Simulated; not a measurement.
Computed results, one entry a study.

The stack of 1T-SnSe2 under Ga2Se2, shifted by two thirds of the diagonal between two gates. The cell holds 7 atoms: 4 Se, 1 Sn and 2 Ga. Its edges and angles: a = 3.800 Å, b = 3.800 Å, c = 50.840 Å, α = 90.0°, β = 90.0°, γ = 120.0°. Regions: layer 1: 1T-SnSe2, 3 atoms (2 Se and 1 Sn); layer 2: Ga2Se2, 4 atoms (2 Se and 2 Ga). Vacuum lies along c. The calculation used plane-wave DFT, PBE-D3(BJ), built-in PAW (and 2 further levels or steps), with cutoff 420 eV, 24×24×1 k-mesh, Fermi-Dirac occupations, smearing width 0.02585 eV, 2 layers, stack of 1T-SnSe2 under Ga2Se2, shifted by two thirds of the diagonal, gates two, opposite, displacement field 0, PAW set soft 2, distance from the layer to a gate 6 Å in one of its runs. The gap with uncharged gates is 0.435 eV, the electrostatic distance between the gates is 10.8 Å and the geometric distance between the gates is 23.0 Å. The gap at 3.62 V/nm is 0.159 eV. It took 9 runs, 22 min in all on 4 threads of Arm Neoverse V2, shared host (the runs of this entry). The gap goes from 0.44 to 0.16 eV at 3.6 V/nm. The layers screen the field: the voltage is that of a vacuum gap 12.2 Å narrower than the real distance. The program's warnings: xc potential rough in thin density. Spin-orbit coupling is left out, which matters for the bands of elements this heavy.

```xyz
7
Lattice="3.7998 0.0000 0.0000 -1.8999 3.2907 0.0000 0.0000 0.0000 50.8401" Properties=species:S:1:pos:R:3
Se    1.8999    1.0969   19.9000
Sn    0.0000    0.0000   21.5064
Se    0.0000    2.1938   23.1129
Se    0.0000    0.0000   26.1630
Ga    1.8999    1.0969   27.3262
Ga    1.8999    1.0969   29.7726
Se    0.0000    0.0000   30.9401
```

[Logs are printed without paths, hosts, clocks, repeated set-up lines and the standing remarks that a program may print on its own settings, such as how far it seeks lower states.]

[Hosts, paths, dates, database ids (printed as entryN), source tags and the programs' standing remarks are cut or masked in the printed files.]

[Maps of the electrostatic potential energy from the program leave out the sawtooth potential of an applied field or a dipole correction, so their vacuum need not be flat; planar profiles and work functions include it.]
